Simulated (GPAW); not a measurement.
## Si/Co(0001): dipole along the normal against field, fitted and tested on a withheld row

System: Si/Co(0001), 4 Co and 1 Si in the cell. Cell as run: a = 2.510, b = 2.510, c = 24.130 Å, angles 90.0, 90.0, 60.0°, 5 atoms. From the study “Si/Co(0001) in an electric field”.

Method: GPAW, PAW setups; slab in vacuum, relaxation; induced dipole against applied field (GPAW 26.7.0). Settings shared by all rows: cutoff 400 eV. One magnetic start was tried; another order may lie lower. The in-plane lattice was kept as typed, which isn't the functional's own and leaves some strain; spin-orbit coupling and temperature are left out.

Computed values, one withheld:

| field (V/Å) | dipole along the normal (e·Å) |
| --- | --- |
| -0.2 | -0.0554 |
| -0.1 | -0.0216 |
| -0.05 | -0.0047 |
| 0 | 0.0123 |
| 0.05 | 0.0291 |
| 0.1 | ? |
| 0.2 | 0.0798 |
| 0.3 | 0.1137 |

What dipole along the normal should the row at field = 0.1 V/Å hold? Fit a suitable law to the other rows.

**Law.** In a weak field the induced dipole is proportional to the field, so the points should lie on a straight line whose intercept is the permanent dipole. In symbols, p = c0 + c1 F, with dipole along the normal in e·Å.

**Fit.** Least squares on 7 rows: the means are 0.0285714 for F and 0.0218857 for the value; the sums about the means are Sxx = 0.179286 and Sxy = 0.0606229. So c1 = Sxy/Sxx = 0.338135 and c0 = 0.0218857 − c1 × 0.0285714 = 0.012225.

| field (V/Å) | computed | fit | computed − fit |
| --- | --- | --- | --- |
| -0.2 | -0.0554 | -0.05540 | 0.00000 |
| -0.1 | -0.0216 | -0.02159 | -0.00001 |
| -0.05 | -0.0047 | -0.00468 | -0.00002 |
| 0 | 0.0123 | 0.01222 | 0.00008 |
| 0.05 | 0.0291 | 0.02913 | -0.00003 |
| 0.2 | 0.0798 | 0.07985 | -0.00005 |
| 0.3 | 0.1137 | 0.11367 | 0.00003 |

The slope, 0.338 e Å²/V, is the response of the cell; times 14.40 eV Å it is a polarisability volume α of 4.87 Å³. Over the cell's area of 5.456 Å², 4πα/A = 11.2 Å, which in a slab model is d (1 − 1/ε).

**Prediction.** At field = 0.1 V/Å the law predicts 0.04604 e·Å. The computed value is 0.0460 e·Å, within one unit of its last digit of the prediction. The row lies between fitted rows, so this is an interpolation. The miss is of the size of the rounding of the printed values.

Wall times in the study that this comes from, which may hold more runs than are used here (GPAW, whole script, PBE, spin-polarised, Co4Si, 5 atoms, k-mesh 14×14, cutoff 400 eV): 8 runs, 5 to 40 min each, on 1 thread of Arm Neoverse V1, shared host.

[Hosts, paths, dates, database ids (printed as entryN), source tags and the programs' standing remarks are cut or masked in the printed files.]
